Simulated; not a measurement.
# Calculated records

Mg2CrFe4Sn: relaxing a made-up structure. It takes space group Amm2 (No. 38, orthorhombic). The conventional cell has a = 4.343 Å, b = 5.734 Å, c = 9.679 Å, α = 90.00°, β = 90.00°, γ = 90.00°. Nearest to Sn lie 8 Fe at 2.69 to 2.99 Å and 2 Cr at 2.80 Å and 2 Mg at 2.89 Å. Fe has 3 Fe at 2.37 to 2.58 Å and 1 Cr at 2.65 Å and 3 Mg at 2.67 to 2.69 Å and 2 Sn at 2.83 Å nearest. Fe has 3 Fe at 2.34 to 2.58 Å and 2 Cr at 2.65 Å and 2 Sn at 2.69 to 2.99 Å and 4 Mg at 2.73 to 2.92 Å nearest. Cr has 6 Fe at 2.65 Å and 2 Sn at 2.80 Å and 2 Mg at 2.88 Å nearest. Nearest to Mg lie 6 Fe at 2.67 to 2.84 Å and 2 Mg at 2.76 Å and 2 Cr at 2.88 Å. Nearest to Mg lie 8 Fe at 2.69 to 2.92 Å and 2 Mg at 2.76 Å and 2 Sn at 2.89 Å. Farther neighbours are not listed. The calculation used DFT, PBE, plane-wave PAW, files of the set soft_1, scalar-relativistic, ferromagnetic start, cell and ions relaxed at zero pressure; PAW set soft_1, with cutoff 420 eV, 6×6×6 k-mesh, Fermi-Dirac occupations, smearing width 0.05 eV, collinear spin, PAW set soft 1, starting moments 0 3 3 3 3 3 0 0 μB. The space group, relaxed is Amm2. The conventional cell is a = 4.343, b = 5.734, c = 9.679 Å; α = 90.0°, β = 90.0°, γ = 90.0° and the volume per atom is 15.07 Å³ (guess 15.81). The total moment is 5.71 μB in the cell of 8 atoms. It took 1 run, 7.2 min in all on 4 threads of Intel Xeon Platinum 8375C at 2.90GHz (Ice Lake), shared host (the runs of this entry). Mg2CrFe4Sn relaxes to Amm2 with a = 4.343, b = 5.734 and c = 9.679 Å. The guessed volume was 5 % too large. The run is spin-polarised, with a total moment of -5.71 μB a cell (absolute 13.17). The program's warnings: seeded moment not kept.

[Hosts, paths, dates, database ids (printed as entryN), source tags and the programs' standing remarks are cut or masked in the printed files.]
